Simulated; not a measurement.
# CsAgMoO4 (built on the sites of a database entry of CsLiMoO4): phonons up a ladder of methods, part 2 of 4

Wanted: the same phonon run on CsAgMoO4 (built on the sites of a database entry of CsLiMoO4) at several levels of theory.

DFT PBEsol, scalar-relativistic, plane waves, PAW (the session's first sound run).

So far. Step 4 (Relaxing to small forces for the phonons): The largest force component left is 0.66 meV/Å and the pressure is 0.009 GPa, within the tolerances set. The cell now holds 27.20 Å³/atom.

The structure was built from a prototype and need not be the compound's stable phase.

## Step 5: Phonons at this level, cutoff 420 eV, level PBEsol, PAW

Phonons at the base level, against which the other rungs are read.

File input.yaml:

```yaml
crystal:
  lattice:
    - [0.0, 4.5658373152, 4.5658373152]
    - [4.5658373152, 0.0, 4.5658373152]
    - [4.5658373152, 4.5658373152, 0.0]
  atoms:
    - { symbol: Cs, position: [0.75, 0.75, 0.75] }
    - { symbol: Ag, position: [0.5, 0.5, 0.5] }
    - { symbol: Mo, position: [0.25, 0.25, 0.25] }
    - { symbol: O, position: [0.9148221686, 0.3617259438, 0.3617259438] }
    - { symbol: O, position: [0.3617259438, 0.3617259438, 0.9148221686] }
    - { symbol: O, position: [0.3617259438, 0.9148221686, 0.3617259438] }
    - { symbol: O, position: [0.3617259438, 0.3617259438, 0.3617259438] }
kpoints:
  mp_grid: { grid: [4, 4, 4] }
hamiltonian:
  xc: pbesol
scf:
  occupations: { method: fixed }
output:
  eigenvalues: true
phonons:
  method: dfpt
  dielectric: true
  rigid_motions: translations
  raman: true
```

The run is started by

```bash
dft run input.yaml --threads 8 --pin off --max-ram 14336MiB --backend cpu --events-out ev --progress --plain --runs-dir out
```

Numbers of over 12 decimals in the logs are rounded to 6 here.

Log:

```text
[...]
Crystal: 7 atoms, lattice volume = 190.367 Å³
Basis set: ecut = 420 eV, 3719 PW (Γ), exchange–correlation on 90×90×90 points (8 copies of the dense FFT grid, shifted against one another)
Bands: 40, of which v1, the nominal top of the filled ones, is band 33 counted from 1 (32 counted from 0)
Symmetry: 24 space group operations
k-points: 24 of 64 (irreducible under 2 space group operations, time reversal used)
[...]
SCF iter   1: F=—  HF=-20249.804455 eV  |F-HF|=—  |Δ(HF+E_count)|=         —  Δρ=9.64e-3  dr2=1.91e-1  ethr=1.77e-3  ⟨swp⟩=4.9  Hψ=3461  notcnv=0  defer=114
[...]
SCF iter  10: F=-20249.771373 eV  HF=-20249.771373 eV  |F-HF|=3.27e-11  |Δ(HF+E_count)|=  7.71e-10  Δρ=1.44e-7  dr2=4.18e-11  ethr=1.00e-12  ⟨swp⟩=13.8  Hψ=5823  notcnv=0
SCF 1 converged in 10 iterations: F = -20249.771373 eV  dr2 = 4.18e-11
[...]
NSCF: frozen V_eff on 1 k-points
DFPT response loops at Γ: preconditioner auto → none (the input reference at scf.mixing.eps_inf says where Resta's filter doesn't serve); β = 0.50; Broyden in place of MSR1
── the response to a field inside a basis, on 4×4×4 k-points: an SCF that follows is theirs, and a resumed run solves both again ──
Bands: 34, of which v1, the nominal top of the filled ones, is band 33 counted from 1 (32 counted from 0)
k-points: 10 of 64 (irreducible under 6 space group operations, time reversal used)
[...]
Eigensolver: Dense (10 Hₖ)
SCF iter   1: F=—  HF=-20249.709834 eV  |F-HF|=—  |Δ(HF+E_count)|=         —  Δρ=2.42e-4  dr2=3.05e-5  ethr=1.00e-1
[...]
SCF iter   9: F=-20249.709843 eV  HF=-20249.709843 eV  |F-HF|=3.64e-11  |Δ(HF+E_count)|=  4.04e-10  Δρ=4.63e-8  dr2=8.65e-12  ethr=1.00e-12
SCF 1 converged in 9 iterations: F = -20249.709843 eV  dr2 = 8.65e-12
[...]
SCF converged after 10 iterations
Free energy (F): -20249.771373 eV
[...]
Internal energy: -20249.771373 eV  (E = F + TS)
E sigma→0 (E₀):  -20249.771373 eV
Fermi energy:    2.921328 eV
[...]
--- Band table (eV; the first three rows and the last of 24) ---
  k-point 0: bands = [... 29 lower, 1.5935, 2.1264, 2.1264, 2.1264, 5.7959, 6.7252, 6.7252, 8.5739, ... 3 higher]
  k-point 1: bands = [... 29 lower, 1.8104, 2.4805, 2.4805, 2.5309, 6.2178, 6.6963, 6.6963, 7.9408, ... 3 higher]
  k-point 2: bands = [... 29 lower, 1.8346, 2.7623, 2.7623, 2.9186, 6.6680, 6.6680, 6.7188, 7.6435, ... 3 higher]
  k-point 23: bands = [... 29 lower, 1.8346, 2.7623, 2.7623, 2.9186, 6.6680, 6.6680, 6.7188, 7.6435, ... 3 higher]
--- Phonons (Γ-DFPT): 4 representative perturbations + reference, on 24 of 64 k-points (Σ response iterations 15) ---
  k mesh reduced under 2 symmetry operations, with k and −k counted as one. Each operation leaves every solved perturbation unchanged. A smaller set is not considered because the run solves the response to a homogeneous field
  ASR residual: 1.004e-4 → 0.000e0 eV/Å²; symmetrization residual: 5.938e-6 eV/Å²
  ASR residual per site (eV/Å²): 1.21e-5 1.00e-4 2.00e-5 8.35e-5 8.35e-5 8.35e-5 8.35e-5
  Γ frequencies (cm⁻¹): -102.01 -102.01 -102.01 -28.04 -28.04 -28.04 0.00 0.00 0.00 116.51 116.51 116.51 268.34 268.34 312.46 312.46 312.46 849.49 849.49 849.49 921.44
  ε∞ (high-frequency dielectric tensor):
        2.937278    -0.000000    -0.000000
       -0.000000     2.937278    -0.000000
       -0.000000    -0.000000     2.937278
  softest optical mode at Γ: -102.01 cm⁻¹; the repairs (sum rule, projections) moved no ω² at Γ by more than (1.90 cm⁻¹)²
  Born effective charges Z* (e; rows j = field, columns β = displacement):
    site 0:
         1.31526    0.00000   -0.00000
        -0.00000    1.31526    0.00000
         0.00000   -0.00000    1.31526
    site 1:
         1.15862    0.00000   -0.00000
        -0.00000    1.15862    0.00000
         0.00000   -0.00000    1.15862
    site 2:
         3.56190    0.00000   -0.00000
        -0.00000    3.56190    0.00000
         0.00000   -0.00000    3.56190
    site 3:
        -1.50894    0.96460    0.96460
         0.96460   -1.50894   -0.96460
         0.96460   -0.96460   -1.50894
    site 4:
        -1.50894   -0.96460    0.96460
        -0.96460   -1.50894    0.96460
         0.96460    0.96460   -1.50894
    site 5:
        -1.50894    0.96460   -0.96460
         0.96460   -1.50894    0.96460
        -0.96460    0.96460   -1.50894
    site 6:
        -1.50894   -0.96460   -0.96460
        -0.96460   -1.50894   -0.96460
        -0.96460   -0.96460   -1.50894
  Z* charge neutrality: 6.412e-6 e pre-enforcement
  k-mesh period / interband length: 25.8 Å / 1.23 Å = 21.01 at k = (0.0000, 0.0000, -0.5000), direct gap 3.749 eV — 14 or more, which is no proof of convergence
  Raman tensors (in the event stream and the table raman_tensors.tsv): an entry may err by 7.3e-2 Å², one of the second-order susceptibility by 1.1e-1 pm/V (basis, points and sum rule); their sum over the sites missed zero by 1.060e-4 Å² ahead of its enforcement
  optical modes at Γ without the LO–TO term, one row a degenerate level:
      ω (cm⁻¹)  modes    IR ((D/Å)²/amu)  static Raman (Å⁴/amu)  depolarisation
       -102.01      3             0.0000                 0.0000               —
        -28.04      3             1.7193                 1.1916           0.750
        116.51      3             2.6550                63.8462           0.750
        268.34      2             0.0000                75.3208           0.750
        312.46      3             0.3179                14.3187           0.750
        849.49      3            77.8233               888.8009           0.750
        921.44      1             0.0000              3220.2047           0.000
  optical modes at Γ + LO–TO along q̂ = [1.0000, 0.0000, 0.0000]:
      ω (cm⁻¹)  modes    IR ((D/Å)²/amu)  static Raman (Å⁴/amu)  depolarisation
       -102.01      3             0.0000                 0.0000               —
        -28.04      2             1.1462                 0.7944           0.750
         27.74      1             0.2837                 0.4502           0.750
        116.51      2             1.7700                42.5642           0.750
        129.92      1             0.8284                34.8998           0.750
        268.34      2             0.0000                75.3208           0.750
        312.46      2             0.2119                 9.5458           0.750
        313.05      1             0.0881                 3.0278           0.750
        849.49      2            51.8822               592.5339           0.750
        906.27      1            26.3049               709.0738           0.750
        921.44      1             0.0000              3220.2047           0.000
  optical modes at Γ + LO–TO along q̂ = [0.0000, 1.0000, 0.0000]:
      ω (cm⁻¹)  modes    IR ((D/Å)²/amu)  static Raman (Å⁴/amu)  depolarisation
       -102.01      3             0.0000                 0.0000               —
        -28.04      2             1.1462                 0.7944           0.750
         27.74      1             0.2837                 0.4502           0.750
        116.51      2             1.7700                42.5642           0.750
        129.92      1             0.8284                34.8998           0.750
        268.34      2             0.0000                75.3208           0.750
        312.46      2             0.2119                 9.5458           0.750
        313.05      1             0.0881                 3.0278           0.750
        849.49      2            51.8822               592.5339           0.750
        906.27      1            26.3049               709.0738           0.750
        921.44      1             0.0000              3220.2047           0.000
  optical modes at Γ + LO–TO along q̂ = [0.0000, 0.0000, 1.0000]:
      ω (cm⁻¹)  modes    IR ((D/Å)²/amu)  static Raman (Å⁴/amu)  depolarisation
       -102.01      3             0.0000                 0.0000               —
        -28.04      2             1.1462                 0.7944           0.750
         27.74      1             0.2837                 0.4502           0.750
        116.51      2             1.7700                42.5642           0.750
        129.92      1             0.8284                34.8998           0.750
        268.34      2             0.0000                75.3208           0.750
        312.46      2             0.2119                 9.5458           0.750
        313.05      1             0.0881                 3.0278           0.750
        849.49      2            51.8822               592.5339           0.750
        906.27      1            26.3049               709.0738           0.750
        921.44      1             0.0000              3220.2047           0.000
```

Run time: 3.9 min. Hardware: 8 threads of Arm Neoverse N1, shared host; peak memory 2.9 GiB.

This step gave:

| Quantity | Value |
| --- | --- |
| sum-rule residual before enforcement | 1.00e-4 eV/Å² |
| miss of the charge sum rule | 6.41e-6 e |
| point group | -43m |
| highest optical mode at the zone centre (no LO-TO term) | 921.4 cm⁻¹ |
| lowest optical zone-centre mode | -102.0 cm⁻¹ |
| mean high-frequency dielectric constant | 2.937 |
| largest Born charge (third of the trace) | 3.562 e |
| top of the zone-centre spectrum with the field | 921.4 cm⁻¹ |

Without the LO-TO term. Patterns of degenerate modes are one choice out of their space. The modes at Γ (shares of kinetic energy by element, %) (negative means imaginary):

```csv
mode,frequency (cm⁻¹),symmetry,Cs %,Ag %,Mo %,O %
1,-102.0,T1,0,0,0,100
2,-102.0,T1,0,0,0,100
3,-102.0,T1,0,0,0,100
4,-28.0,T2,66,10,13,11
5,-28.0,T2,66,10,13,11
6,-28.0,T2,66,10,13,11
7,0.0,acoustic,33,27,24,16
8,0.0,acoustic,33,27,24,16
9,0.0,acoustic,33,27,24,16
10,116.5,T2,0,61,15,24
11,116.5,T2,0,61,15,24
12,116.5,T2,0,61,15,24
13,268.3,E,0,0,0,100
14,268.3,E,0,0,0,100
15,312.5,T2,0,2,30,68
16,312.5,T2,0,2,30,68
17,312.5,T2,0,2,30,68
18,849.5,T2,0,0,19,81
19,849.5,T2,0,0,19,81
20,849.5,T2,0,0,19,81
21,921.4,A1,0,0,0,100
```

Displacements in mode 3 (-102.0 cm⁻¹), the largest set to 1:
```
Cs1  0.00  0.00  0.00
Ag2  0.00  0.00  0.00
Mo3  0.00  0.00  0.00
O4  -0.25  0.17 -0.41
O5  -0.59 -0.17 -0.75
O6   0.59  1.00  0.41
O7   0.25 -1.00  0.75
```

Displacements in mode 11 (116.5 cm⁻¹), the largest set to 1:
```
Cs1  0.01 -0.01 -0.06
Ag2 -0.22  0.21  1.00
Mo3  0.12 -0.11 -0.52
O4  -0.04  0.05 -0.71
O5   0.04 -0.37 -0.78
O6   0.31 -0.30 -0.85
O7   0.38 -0.03 -0.78
```

Optical modes at the zone centre, without and with the macroscopic field of the longitudinal modes; each column is sorted by frequency, so a row need not hold one and the same mode. Modes with and without the field, by row:

| rank among optical modes | no field (cm⁻¹) | q along (1, 0, 0) (cm⁻¹) |
| --- | --- | --- |
| 1 | -102 | -102 |
| 2 | -102 | -102 |
| 3 | -102 | -102 |
| 4 | -28 | -28 |
| 5 | -28 | -28 |
| 6 | -28 | 27.7 |
| 7 | 116.5 | 116.5 |
| 8 | 116.5 | 116.5 |
| 9 | 116.5 | 129.9 |
| 10 | 268.3 | 268.3 |
| 11 | 268.3 | 268.3 |
| 12 | 312.5 | 312.5 |
| 13 | 312.5 | 312.5 |
| 14 | 312.5 | 313.1 |
| 15 | 849.5 | 849.5 |
| 16 | 849.5 | 849.5 |
| 17 | 849.5 | 906.3 |
| 18 | 921.4 | 921.4 |

High-frequency dielectric tensor:

```
2.94 0.00 0.00
0.00 2.94 0.00
0.00 0.00 2.94
```

Born charge (rows field, columns displacement) (e), principal values of the symmetric part by kind of site:

```
atom  atoms with these values    low  middle   high   mean
 Cs1                        1   1.32    1.32   1.32   1.32
 Ag2                        1   1.16    1.16   1.16   1.16
 Mo3                        1   3.56    3.56   3.56   3.56
  O4                        4  -3.44   -0.54  -0.54  -1.51
```

In full for Ag2:

```
1.16 0.00 0.00
0.00 1.16 0.00
0.00 0.00 1.16
```

Transverse modes; imaginary modes are left out. Infrared lines, with heights relative to the strongest:

```csv
position (cm⁻¹),label,relative intensity
116,T2,3.4
268,E,0.0
312,T2,0.4
850,T2,100
921,A1,0.0
```

Activity x (w_L - w)^4 (n + 1)/w, 532 nm, 300 K; imaginary modes are left out; modes without the macroscopic field alone. Raman lines, with heights relative to the strongest:

```
position (cm⁻¹)  label  relative intensity
            116     T2                  43
            268      E                  13
            312     T2                 1.9
            850     T2                  31
            921     A1                 100
```

Acoustic zeros apart, the lowest mode solved is imaginary, 102.0i cm⁻¹, so the energy falls along it.

## Step 6: Relaxation at the next level, cutoff 420 eV, level LDA, PAW

LDA is the simplest rung. It overbinds, so a smaller cell is to be expected. The cell is relaxed at this level first, starting from the base cell; the level goes from PBEsol, PAW to LDA, PAW.

This step: DFT LDA, scalar-relativistic, plane waves, PAW.

Edit input.yaml of step 5 so:

```diff
@@ -16,3 +16,3 @@
 hamiltonian:
-  xc: pbesol
+  xc: lda
 scf:
@@ -20,7 +20,9 @@
 output:
+  forces: true
+  stress: true
   eigenvalues: true
-phonons:
-  method: dfpt
-  dielectric: true
-  rigid_motions: translations
-  raman: true
+relax:
+  adjacent_minimum: "off"
+  f_tol: 0.001
+  max_steps: 60
+  cell: { stress_tol: 0.01 }
```

Log:

```text
[...]
Crystal: 7 atoms, lattice volume = 190.367 Å³
Basis set: ecut = 420 eV, 3719 PW (Γ)
Bands: 40, of which v1, the nominal top of the filled ones, is band 33 counted from 1 (32 counted from 0)
Symmetry: 24 space group operations
[...]
k-points: 8 of 64 (time reversal used)
[...]
- [4.494345, 0, 4.494345]
    - [4.494345, 4.494345, 0]
  atoms:
    - { symbol: Cs, position: [0.750000, 0.750000, 0.750000] }
    - { symbol: Ag, position: [0.500000, 0.500000, 0.500000] }
    - { symbol: Mo, position: [0.250000, 0.250000, 0.250000] }
    - { symbol: O, position: [0.911338, 0.362887, 0.362887] }
    - { symbol: O, position: [0.362887, 0.362887, 0.911338] }
    - { symbol: O, position: [0.362887, 0.911338, 0.362887] }
    - { symbol: O, position: [0.362887, 0.362887, 0.362887] }
[key lines of the parts left out:]
SCF converged after 8 iterations
Free energy (F): -20027.370997 eV
Fermi energy:    3.187392 eV
P = ⅓ Tr σ = -0.0037 GPa (-0.037 kbar)
```

The job ended after 12 s (8 threads; peak memory 0.66 GiB; 79 s of CPU time).

The steps of the relaxation:

```csv
step,energy less that of the first step (eV),largest force component (eV/Å),pressure (GPa),volume (Å³)
1,0.0000,0.0579,-2.03,190.37
2,-0.0593,0.0467,-0.50,184.55
3,-0.0705,0.0167,0.04,181.77
4,-0.0699,0.0010,0.00,182.09
5,-0.0699,0.0001,0.00,182.08
6*,-0.0555,0.0006,-0.14,182.08
7,-0.0568,0.0002,0.00,181.56
8*,-0.0556,0.0002,0.00,181.56
```

Relaxation steps marked * repeat the geometry before them on a plane-wave basis chosen anew for their cell, so energy and pressure can jump there.

The run keeps the 24 symmetry operations that it works with, so distortions that break them were not tested.

```
conventional cell, symmetrised  before  after  change
                         a (Å)   9.132  8.989  -1.6 %
                         b (Å)   9.132  8.989  -1.6 %
                         c (Å)   9.132  8.989  -1.6 %
              volume (Å³/atom)   27.20  25.94  -4.6 %
```

The atoms that moved most (Å, as changes of fractional coordinates times the final cell):

```csv
atom,dx,dy,dz,length
O4,0.010,-0.010,-0.010,0.018
O5,-0.010,-0.010,0.010,0.018
O6,-0.010,0.010,-0.010,0.018
O7,0.010,0.010,0.010,0.018
```

This step gave:

* pressure: -0.003687 GPa
* gap on the k-mesh: 2.586 eV
* volume per atom: 25.94 Å³
* direct gap on mesh: 3.370 eV

The volume is 25.94 Å³/atom, -4.6 % against the base level.

The cell shrank by 4.6 % in volume. From the first step to the last the energy fell by 0.056 eV, across changes of basis, and the largest move was 0.018 Å (O4 and 3 other atoms alike).

## Step 7: Phonons at this level, cutoff 420 eV, level LDA, PAW

Phonons at this level's own cell.

File input.yaml:

```yaml
crystal:
  lattice:
    - [0.0, 4.4943452493, 4.4943452493]
    - [4.4943452493, 0.0, 4.4943452493]
    - [4.4943452493, 4.4943452493, 0.0]
  atoms:
    - { symbol: Cs, position: [0.75, 0.75, 0.75] }
    - { symbol: Ag, position: [0.5, 0.5, 0.5] }
    - { symbol: Mo, position: [0.25, 0.25, 0.25] }
    - { symbol: O, position: [0.9113380462, 0.3628873179, 0.3628873179] }
    - { symbol: O, position: [0.3628873179, 0.3628873179, 0.9113380462] }
    - { symbol: O, position: [0.3628873179, 0.9113380462, 0.3628873179] }
    - { symbol: O, position: [0.3628873179, 0.3628873179, 0.3628873179] }
kpoints:
  mp_grid: { grid: [4, 4, 4] }
hamiltonian:
  xc: lda
scf:
  occupations: { method: fixed }
output:
  eigenvalues: true
phonons:
  method: dfpt
  dielectric: true
  rigid_motions: translations
  raman: true
```

Log:

```text
[...]
Crystal: 7 atoms, lattice volume = 181.564 Å³
Basis set: ecut = 420 eV, 3527 PW (Γ), exchange–correlation on 90×90×90 points (8 copies of the dense FFT grid, shifted against one another)
Bands: 40, of which v1, the nominal top of the filled ones, is band 33 counted from 1 (32 counted from 0)
Symmetry: 24 space group operations
k-points: 24 of 64 (irreducible under 2 space group operations, time reversal used)
[...]
ω (cm⁻¹)  modes    IR ((D/Å)²/amu)  static Raman (Å⁴/amu)  depolarisation
       -115.47      3             0.0000                 0.0000               —
[...]
318.03      1             0.1268                 2.4661           0.750
        878.12      2            51.2364               687.4653           0.750
        932.22      1            25.9287               895.3876           0.750
        946.41      1             0.0000              4106.3841           0.000
[key lines of the parts left out:]
SCF converged after 12 iterations
Free energy (F): -20027.370995 eV
Fermi energy:    3.187391 eV
```

Run time: 3.7 min. Hardware: 8 threads; peak memory 2.7 GiB.

The highest optical mode at the zone centre (no LO-TO term) is 946.4 cm⁻¹, +25.0 cm⁻¹ against the base run, at a volume -4.6 % from the base. Acoustic zeros apart, the lowest mode solved is imaginary, 115.5i cm⁻¹, so the energy falls along it.

[end of part 2 of 4]

[Logs are printed without paths, hosts, clocks, repeated set-up lines and the standing remarks that a program may print on its own settings, such as how far it seeks lower states.]

[Hosts, paths, dates, database ids (printed as entryN), source tags and the programs' standing remarks are cut or masked in the printed files.]
